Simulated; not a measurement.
# B on Be(0001): change of the work function, part 2 of 5

Aim: the work function of Be(0001) at several coverages of B (fcc site), and the dipole that each adsorbate carries.

Plane-wave DFT, PBEsol, built-in PAW.

So far, work function, upper face (eV): step 2 (the clean slab) 5.36.

### 3. The covered slab, k-mesh 5×5×1, coverage 0.111 ML

System of this step: B/Be(0001). The cell holds 37 atoms: 36 Be and 1 B. Cell: a = 6.870 Å, b = 6.870 Å, c = 24.630 Å, α = 90.0°, β = 90.0°, γ = 60.0°. Vacuum lies along c.

The clean slab as it ended is repeated in the plane and the adsorbate is set on one face; the cell's size fixes the coverage, and the k-mesh shrinks with it to keep the sampling density about even. Adsorbate and upper layers relax, since the dipole depends on the height.

File input.yaml:

```yaml
crystal:
  lattice:
    - [6.8700000001, 0.0, 0.0]
    - [3.435, 5.949594524, 0.0]
    - [0.0, 0.0, 24.6301639618]
  atoms:
    - { symbol: Be, position: [0.2222222222, 0.2222222222, 0.3654056065] }
    - { symbol: Be, position: [0.0, 0.0, 0.4382518532] }
    - { symbol: Be, position: [0.2222222222, 0.2222222222, 0.510991163] }
    - { symbol: Be, position: [0.0, 0.0, 0.5850023211] }
    - { symbol: Be, position: [0.2222222222, 0.5555555556, 0.3654056065] }
    - { symbol: Be, position: [0.0, 0.3333333333, 0.4382518532] }
    - { symbol: Be, position: [0.2222222222, 0.5555555556, 0.510991163] }
    - { symbol: Be, position: [0.0, 0.3333333333, 0.5850023211] }
    - { symbol: Be, position: [0.2222222222, 0.8888888889, 0.3654056065] }
    - { symbol: Be, position: [0.0, 0.6666666667, 0.4382518532] }
    - { symbol: Be, position: [0.2222222222, 0.8888888889, 0.510991163] }
    - { symbol: Be, position: [0.0, 0.6666666667, 0.5850023211] }
    - { symbol: Be, position: [0.5555555556, 0.2222222222, 0.3654056065] }
    - { symbol: Be, position: [0.3333333333, 0.0, 0.4382518532] }
    - { symbol: Be, position: [0.5555555556, 0.2222222222, 0.510991163] }
    - { symbol: Be, position: [0.3333333333, 0.0, 0.5850023211] }
    - { symbol: Be, position: [0.5555555556, 0.5555555556, 0.3654056065] }
    - { symbol: Be, position: [0.3333333333, 0.3333333333, 0.4382518532] }
    - { symbol: Be, position: [0.5555555556, 0.5555555556, 0.510991163] }
    - { symbol: Be, position: [0.3333333333, 0.3333333333, 0.5850023211] }
    - { symbol: Be, position: [0.5555555556, 0.8888888889, 0.3654056065] }
    - { symbol: Be, position: [0.3333333333, 0.6666666667, 0.4382518532] }
    - { symbol: Be, position: [0.5555555556, 0.8888888889, 0.510991163] }
    - { symbol: Be, position: [0.3333333333, 0.6666666667, 0.5850023211] }
    - { symbol: Be, position: [0.8888888889, 0.2222222222, 0.3654056065] }
    - { symbol: Be, position: [0.6666666667, 0.0, 0.4382518532] }
    - { symbol: Be, position: [0.8888888889, 0.2222222222, 0.510991163] }
    - { symbol: Be, position: [0.6666666667, 0.0, 0.5850023211] }
    - { symbol: Be, position: [0.8888888889, 0.5555555556, 0.3654056065] }
    - { symbol: Be, position: [0.6666666667, 0.3333333333, 0.4382518532] }
    - { symbol: Be, position: [0.8888888889, 0.5555555556, 0.510991163] }
    - { symbol: Be, position: [0.6666666667, 0.3333333333, 0.5850023211] }
    - { symbol: Be, position: [0.8888888889, 0.8888888889, 0.3654056065] }
    - { symbol: Be, position: [0.6666666667, 0.6666666667, 0.4382518532] }
    - { symbol: Be, position: [0.8888888889, 0.8888888889, 0.510991163] }
    - { symbol: Be, position: [0.6666666667, 0.6666666667, 0.5850023211] }
    - { symbol: B, position: [0.1111111111, 0.1111111111, 0.6345943935] }
kpoints:
  mp_grid: { grid: [5, 5, 1] }
hamiltonian:
  xc: pbesol
scf:
  occupations: { method: fermi_dirac, width: 0.1 }
  convergence: { dr2_threshold: 1.0e-08 }
efield:
  axis: 3
  dipole_correction: true
  ramp_position: 0.97
  ramp_width: 0.06
relax:
  f_tol: 0.02
  max_steps: 60
  constraints:
    - { sites: [0, 1, 4, 5, 8, 9, 12, 13, 16, 17, 20, 21, 24, 25, 28, 29, 32, 33] }
output:
  bader: true
  write_potential: true
  write_density: true
  volumetric_format: npy
```

Started as:

```bash
dft run input.yaml --threads 4 --pin off --max-ram 6144MiB --backend cpu --events-out ev --progress --plain --runs-dir out
```

Numbers of over 12 decimals in the logs are rounded to 6 here.

The log of the run:

```text
[...]
Crystal: 37 atoms, lattice volume = 1006.726 Å³
Basis set: ecut = 420 eV, 19727 PW (Γ), exchange–correlation on 96×96×360 points (8 copies of the dense FFT grid, shifted against one another)
Bands: 75, of which v1, the nominal top of the filled ones, is band 38 counted from 1 (37 counted from 0)
Symmetry: 6 space group operations
[...]
k-points: 5 of 25 (time reversal used)
[...]
SCF iter   1: F=—  HF=-3392.667342 eV  |F-HF|=—  |Δ(HF+E_count)|=         —  Δρ=3.63e-3  dr2=1.04e0  ethr=1.77e-3  p=0.058 e·Å  D=1.04e-2 V/Å  ΔV_dip=-0.26 eV  dr2_dipole=1.56e-1  V_vac-E_F(+/−)=5.10/5.35 eV  ⟨swp⟩=12.4  Hψ=3276  notcnv=0  defer=84
[...]
SCF iter   9: F=-3392.585077 eV  HF=-3392.585077 eV  |F-HF|=8.18e-9  |Δ(HF+E_count)|=   5.97e-8  Δρ=2.22e-7  dr2=9.51e-10  ethr=1.33e-11  p=0.030 e·Å  D=5.47e-3 V/Å  ΔV_dip=-0.13 eV  dr2_dipole=1.53e-11  V_vac-E_F(+/−)=5.19/5.32 eV  ⟨swp⟩=10.0  Hψ=2021  notcnv=0
SCF 1 converged in 9 iterations: F = -3392.585077 eV  dr2 = 9.51e-10
[...]
relax step   1: F+E_penalty+E_count = -3392.58507728 eV  Δ(F+E_penalty+E_count) = +0.000e0 eV  max|allowed force component| = 8.433e-1 eV/Å  Δτ_max = 0.0000 Å  (9 SCF iters, accepted)
[...]
SCF iter   9: F=-3392.755833 eV  HF=-3392.755833 eV  |F-HF|=8.06e-9  |Δ(HF+E_count)|=   4.46e-8  Δρ=2.75e-7  dr2=2.69e-9  ethr=1.33e-11  p=0.046 e·Å  D=8.20e-3 V/Å  ΔV_dip=-0.20 eV  dr2_dipole=4.96e-10  V_vac-E_F(+/−)=5.13/5.33 eV  ⟨swp⟩=9.6  Hψ=2010  notcnv=0
SCF 2 converged in 9 iterations: F = -3392.755833 eV  dr2 = 2.69e-9
[...]
relax step   2: F+E_penalty+E_count = -3392.75583319 eV  Δ(F+E_penalty+E_count) = -1.708e-1 eV  max|allowed force component| = 4.813e-1 eV/Å  Δτ_max = 0.0893 Å  (9 SCF iters, accepted)
[...]
SCF iter   9: F=-3392.853024 eV  HF=-3392.853024 eV  |F-HF|=1.26e-8  |Δ(HF+E_count)|=   2.77e-8  Δρ=2.43e-7  dr2=1.84e-9  ethr=1.33e-11  p=0.066 e·Å  D=1.19e-2 V/Å  ΔV_dip=-0.29 eV  dr2_dipole=2.81e-10  V_vac-E_F(+/−)=5.05/5.34 eV  ⟨swp⟩=9.4  Hψ=1982  notcnv=0
SCF 3 converged in 9 iterations: F = -3392.853024 eV  dr2 = 1.84e-9
[...]
relax step   3: F+E_penalty+E_count = -3392.85302434 eV  Δ(F+E_penalty+E_count) = -9.719e-2 eV  max|allowed force component| = 3.953e-1 eV/Å  Δτ_max = 0.1152 Å  (9 SCF iters, accepted)
[...]
relax step   4: F+E_penalty+E_count = -3392.87250923 eV  Δ(F+E_penalty+E_count) = -1.948e-2 eV  max|allowed force component| = 2.494e-1 eV/Å  Δτ_max = 0.0609 Å  (7 SCF iters, accepted)
[...]
relax step   5: F+E_penalty+E_count = -3392.88511037 eV  Δ(F+E_penalty+E_count) = -1.260e-2 eV  max|allowed force component| = 4.322e-2 eV/Å  Δτ_max = 0.0833 Å  (8 SCF iters, accepted)
SCF iter   1: F=—  HF=-3392.888106 eV  |F-HF|=—  |Δ(HF+E_count)|=         —  Δρ=5.72e-4  dr2=8.46e-3  ethr=1.13e-4  p=0.078 e·Å  D=1.40e-2 V/Å  ΔV_dip=-0.34 eV  dr2_dipole=4.56e-4  V_vac-E_F(+/−)=5.01/5.35 eV  ⟨swp⟩=2.8  Hψ=785  notcnv=0  defer=108
[...]
SCF iter   7: F=-3392.886102 eV  HF=-3392.886102 eV  |F-HF|=7.65e-9  |Δ(HF+E_count)|=   7.01e-8  Δρ=2.54e-7  dr2=1.60e-9  ethr=1.33e-11  p=0.078 e·Å  D=1.40e-2 V/Å  ΔV_dip=-0.35 eV  dr2_dipole=2.65e-11  V_vac-E_F(+/−)=5.01/5.35 eV  ⟨swp⟩=10.0  Hψ=2007  notcnv=0
SCF 6 converged in 7 iterations: F = -3392.886102 eV  dr2 = 1.60e-9
relax step   6: F+E_penalty+E_count = -3392.88610156 eV  Δ(F+E_penalty+E_count) = -9.912e-4 eV  max|allowed force component| = 1.227e-2 eV/Å  Δτ_max = 0.0323 Å  (7 SCF iters, accepted)
NSCF: frozen V_eff on 5 k-points
[...]
SCF converged after 7 iterations
Free energy (F): -3392.886102 eV
[...]
Internal energy: -3392.640742 eV  (E = F + TS)
E sigma→0 (E₀):  -3392.763422 eV
Entropy (-TS):   -0.245360 eV (-6.631 meV/atom)
Fermi energy:    -1.401452 eV
Dipole field:    D = 0.014025 V/Å  (p = 0.078027 e·Å, saw-weighted, corrected)
Work function:   Φ+ = 5.0070 eV   Φ− = 5.3525 eV
[...]
--- Forces (eV/Å), atoms counted from 1 ---
  atom   1  Be    -0.01582867    -0.00913869    -0.09265954
  atom   2  Be     0.00115611     0.00066748     0.08563231
  atom   3  Be    -0.00188614    -0.00108896    -0.00347691
  atom   4  Be    -0.00356224    -0.00205666     0.00316552
  atom   5  Be     0.00327333    -0.00188986    -0.02903266
  atom   6  Be     0.00000000    -0.00133496     0.08563231
  atom   7  Be     0.00032357    -0.00018681     0.00206126
  atom   8  Be    -0.00000000     0.00411332     0.00316552
  atom   9  Be    -0.00000000     0.01827737    -0.09265954
  atom  10  Be     0.08434317    -0.04869555     0.02844025
  atom  11  Be    -0.00000000     0.00217793    -0.00347691
  atom  12  Be    -0.00246615     0.00142383     0.00151381
  atom  13  Be    -0.00000000     0.00377971    -0.02903266
  atom  14  Be    -0.00115611     0.00066748     0.08563231
  atom  15  Be    -0.00000000     0.00037363     0.00206126
  atom  16  Be     0.00356224    -0.00205666     0.00316552
  atom  17  Be    -0.00327333    -0.00188986    -0.02903266
  atom  18  Be     0.08462916     0.04886067     0.06598232
  atom  19  Be    -0.00032357    -0.00018681     0.00206126
  atom  20  Be    -0.00063991    -0.00036945     0.00519296
  atom  21  Be    -0.00504661     0.00291366    -0.07131364
  atom  22  Be     0.00000000    -0.09772133     0.06598232
  atom  23  Be    -0.00094438     0.00054524     0.00041089
  atom  24  Be    -0.00000000     0.00073890     0.00519296
  atom  25  Be     0.01582867    -0.00913869    -0.09265954
  atom  26  Be    -0.00000000     0.09739111     0.02844025
  atom  27  Be     0.00188614    -0.00108896    -0.00347691
  atom  28  Be     0.00000000    -0.00284767     0.00151381
  atom  29  Be     0.00000000    -0.00582732    -0.07131364
  atom  30  Be    -0.08462916     0.04886067     0.06598232
  atom  31  Be     0.00000000    -0.00109048     0.00041089
  atom  32  Be     0.00063991    -0.00036945     0.00519296
  atom  33  Be     0.00504661     0.00291366    -0.07131364
  atom  34  Be    -0.08434317    -0.04869555     0.02844025
  atom  35  Be     0.00094438     0.00054524     0.00041089
  atom  36  Be     0.00246615     0.00142383     0.00151381
  atom  37  B      0.00000000     0.00000000     0.01227222
  max |Σ_I F_I| component: 2.19e-5 eV/Å
--- Band table (eV; the first three rows and the last of 5) ---
  k-point 0: bands = [... 34 lower, -1.8049, -1.5365, -1.5365, -1.2422, -1.2279, -0.9075, -0.6063, -0.6063, ... 33 higher]
  k-point 1: bands = [... 34 lower, -1.8153, -1.5218, -1.4820, -1.4000, -0.8332, -0.7607, -0.4584, -0.1036, ... 33 higher]
  k-point 2: bands = [... 34 lower, -1.8111, -1.7968, -1.6517, -1.6100, -1.0201, -1.0066, -0.1541, 0.1214, ... 33 higher]
  k-point 4: bands = [... 34 lower, -2.5607, -2.0927, -1.8345, -1.3964, -1.1704, -0.3551, -0.0556, 0.0139, ... 33 higher]
--- Relaxed structure (6 steps of the walk, 6 accepted, 0 SCFs on fresh bases) ---
  F+E_penalty+E_count = -3392.88610156 eV   max|allowed force component| = 1.227e-2 eV/Å
  atoms:
    - { symbol: Be, position: [0.222222, 0.222222, 0.365406] }
    - { symbol: Be, position: [1.1111101403313755e-11, 1.1111101403313757e-11, 0.4382518532] }
    - { symbol: Be, position: [0.222660, 0.222660, 0.510432] }
    - { symbol: Be, position: [-0.017007, -0.017007, 0.580467] }
    - { symbol: Be, position: [0.222222, 0.555556, 0.365406] }
    - { symbol: Be, position: [1.1111084274872951e-11, 0.333333, 0.4382518532] }
    - { symbol: Be, position: [0.220611, 0.556361, 0.513020] }
    - { symbol: Be, position: [-0.017007, 0.367347, 0.580467] }
    - { symbol: Be, position: [0.222222, 0.888889, 0.365406] }
    - { symbol: Be, position: [-2.2222224060897133e-11, 0.666667, 0.4382518532] }
    - { symbol: Be, position: [0.222660, 0.888014, 0.510432] }
    - { symbol: Be, position: [-0.00777865, 0.670556, 0.584339] }
    - { symbol: Be, position: [0.555556, 0.222222, 0.365406] }
    - { symbol: Be, position: [0.333333, 1.1111101403313755e-11, 0.4382518532] }
    - { symbol: Be, position: [0.556361, 0.220611, 0.513020] }
    - { symbol: Be, position: [0.367347, -0.017007, 0.580467] }
    - { symbol: Be, position: [0.555556, 0.555556, 0.365406] }
    - { symbol: Be, position: [0.333333, 0.333333, 0.4382518532] }
    - { symbol: Be, position: [0.556361, 0.556361, 0.513020] }
    - { symbol: Be, position: [0.330162, 0.330162, 0.589583] }
    - { symbol: Be, position: [0.555556, 0.888889, 0.365406] }
    - { symbol: Be, position: [0.333333, 0.666667, 0.4382518532] }
    - { symbol: Be, position: [0.557929, 0.887702, 0.509289] }
    - { symbol: Be, position: [0.330162, 0.673009, 0.589583] }
    - { symbol: Be, position: [0.888889, 0.222222, 0.365406] }
    - { symbol: Be, position: [0.666667, -2.2222234688031943e-11, 0.4382518532] }
    - { symbol: Be, position: [0.888014, 0.222660, 0.510432] }
    - { symbol: Be, position: [0.670556, -0.00777865, 0.584339] }
    - { symbol: Be, position: [0.888889, 0.555556, 0.365406] }
    - { symbol: Be, position: [0.666667, 0.333333, 0.4382518532] }
    - { symbol: Be, position: [0.887702, 0.557929, 0.509289] }
    - { symbol: Be, position: [0.673009, 0.330162, 0.589583] }
    - { symbol: Be, position: [0.888889, 0.888889, 0.365406] }
    - { symbol: Be, position: [0.666667, 0.666667, 0.4382518532] }
    - { symbol: Be, position: [0.887702, 0.887702, 0.509289] }
    - { symbol: Be, position: [0.670556, 0.670556, 0.584339] }
    - { symbol: B, position: [0.111111, 0.111111, 0.619124] }
--- Bader charges: 37 sites ---
  site symbol  charge [e]  shift [e] shared [e]
     0     Be      0.0111     0.0000     0.0035
     1     Be      0.6372     0.0000     0.4072
     2     Be      0.1066     0.0002     0.1059
     3     Be     -1.0450     0.0062    -1.0450
     4     Be      0.1595     0.0000     0.1439
     5     Be      0.6372     0.0000     0.4069
     6     Be      0.4232     0.0000     0.2270
     7     Be     -1.0453     0.0062    -1.0453
     8     Be      0.0112     0.0000     0.0035
     9     Be      0.6088     0.0000     0.1441
    10     Be      0.1066     0.0002     0.1059
    11     Be      0.7398     0.0054     0.7176
    12     Be      0.1594     0.0000     0.1438
    13     Be      0.6372     0.0000     0.4069
    14     Be      0.4231     0.0000     0.2270
    15     Be     -1.0452     0.0062    -1.0453
    16     Be      0.1594     0.0000     0.1438
    17     Be     -0.3268     0.0002    -0.4413
    18     Be      0.4231     0.0000     0.2270
    19     Be      0.4118     0.0007     0.4118
    20     Be      0.0538     0.0000     0.0302
    21     Be     -0.3263     0.0002    -0.4409
    22     Be      0.3236     0.0003     0.0644
    23     Be      0.4118     0.0007     0.4118
    24     Be      0.0112     0.0000     0.0035
    25     Be      0.6087     0.0000     0.1441
    26     Be      0.1067     0.0002     0.1059
    27     Be      0.7399     0.0054     0.7176
    28     Be      0.0538     0.0000     0.0301
    29     Be     -0.3263     0.0002    -0.4409
    30     Be      0.3237     0.0003     0.0645
    31     Be      0.4118     0.0007     0.4118
    32     Be      0.0490     0.0000     0.0254
    33     Be      0.6087     0.0000     0.1441
    34     Be      0.3235     0.0003     0.0643
    35     Be      0.7399     0.0054     0.7176
    36      B     -2.3025     0.0021    -2.3025
  maxima off the nuclei: 12, with 4.0036 electrons
  on the straight line to a nucleus their density falls by 4.3e-5 to 3.8e-3 of itself; PAW files or a low cutoff
  can make one that falls by little (a run on other files and one at a higher cutoff tell): if they did, read the shared
  charge, to which what the maxima have on the atom's side is counted
  estimated error of the sums over rays = 7.8e-4 e
```

Wall time 7.3 min (4 threads of Arm Neoverse V1, shared host); peak memory 1.8 GiB; 29 min of CPU time.

The steps of the relaxation:

| step | energy less that of the first step (eV) | largest force component (eV/Å) |
| --- | --- | --- |
| 1 | 0.0000 | 0.8433 |
| 2 | -0.1708 | 0.4813 |
| 3 | -0.2679 | 0.3953 |
| 4 | -0.2874 | 0.2494 |
| 5 | -0.3000 | 0.0432 |
| 6 | -0.3010 | 0.0123 |

Forces are held to the 6 operations that the run works with; a distortion that breaks them can't arise in this run.

The atoms that moved most (Å):

```
atom      dx      dy      dz  length
 B37   0.000   0.000  -0.381   0.381
 Be4  -0.175  -0.101  -0.112   0.231
Be16   0.175  -0.101  -0.112   0.231
 Be8   0.000   0.202  -0.112   0.231
Be24   0.000   0.038   0.113   0.119
Be20  -0.033  -0.019   0.113   0.119
Be32   0.033  -0.019   0.113   0.119
Be15   0.000  -0.010   0.050   0.051
```

The relaxed structure:

```xyz
37
Lattice="6.8700 0.0000 0.0000 3.4350 5.9496 0.0000 0.0000 0.0000 24.6302" Properties=species:S:1:pos:R:3
Be    2.2900    1.3221    9.0000
Be    0.0000    0.0000   10.7942
Be    2.2945    1.3247   12.5720
Be   -0.1753   -0.1012   14.2970
Be    3.4350    3.3053    9.0000
Be    1.1450    1.9832   10.7942
Be    3.4267    3.3101   12.6358
Be    1.1450    2.1856   14.2970
Be    4.5800    5.2885    9.0000
Be    2.2900    3.9664   10.7942
Be    4.5800    5.2833   12.5720
Be    2.2499    3.9895   14.3924
Be    4.5800    1.3221    9.0000
Be    2.2900    0.0000   10.7942
Be    4.5800    1.3125   12.6358
Be    2.4653   -0.1012   14.2970
Be    5.7250    3.3053    9.0000
Be    3.4350    1.9832   10.7942
Be    5.7333    3.3101   12.6358
Be    3.4023    1.9643   14.5215
Be    6.8700    5.2885    9.0000
Be    4.5800    3.9664   10.7942
Be    6.8822    5.2815   12.5439
Be    4.5800    4.0041   14.5215
Be    6.8700    1.3221    9.0000
Be    4.5800    0.0000   10.7942
Be    6.8655    1.3247   12.5720
Be    4.5800   -0.0463   14.3924
Be    8.0150    3.3053    9.0000
Be    5.7250    1.9832   10.7942
Be    8.0150    3.3195   12.5439
Be    5.7577    1.9643   14.5215
Be    9.1600    5.2885    9.0000
Be    6.8700    3.9664   10.7942
Be    9.1478    5.2815   12.5439
Be    6.9101    3.9895   14.3924
B     1.1450    0.6611   15.2491
```

Numbers from this step:

* energy at zero smearing: -3392.7634 eV
* work function, upper face: 5.007 eV
* work function, lower face: 5.352 eV
* dipole along the normal: 0.07803 e·Å
* step between the vacuum levels: -0.3454 eV

Running mean over 1.794 Å of the planar mean; the ramp of the sawtooth is left out. Table of electron's electrostatic potential energy less the Fermi level by z:

```csv
z (Å),electron's electrostatic potential energy less the Fermi level (eV)
3.5,5.35
4.0,5.35
4.5,5.35
5.0,5.35
5.5,5.34
6.0,5.32
6.5,5.22
7.0,4.85
7.5,3.59
8.0,0.0370
8.5,-4.22
9.0,-5.95
9.5,-6.27
10.0,-6.35
10.5,-6.43
11.0,-6.50
11.5,-6.57
12.0,-6.59
12.5,-6.59
13.0,-6.55
13.5,-6.42
14.0,-6.59
14.5,-6.73
15.0,-4.82
15.5,-0.488
16.0,2.85
16.5,4.33
17.0,4.84
17.5,4.97
18.0,5.00
18.5,5.00
19.0,5.01
19.5,5.01
20.0,5.01
20.5,5.01
21.0,5.01
21.5,5.01
```

The relaxation took 6 steps and lowered the energy by 0.30 eV; the largest force on the free atoms ends at 0.012 eV/Å.

The covered face has 5.01 eV, -0.35 eV against the clean one; the bare back face has moved by -0.01 eV, a measure of how thin the slab is.

[end of part 2 of 5]

[Logs are printed without paths, hosts, clocks, repeated set-up lines and the standing remarks that a program may print on its own settings, such as how far it seeks lower states.]

[Hosts, paths, dates, database ids (printed as entryN), source tags and the programs' standing remarks are cut or masked in the printed files.]

[Maps of the electrostatic potential energy from the program leave out the sawtooth potential of an applied field or a dipole correction, so their vacuum need not be flat; planar profiles and work functions include it.]
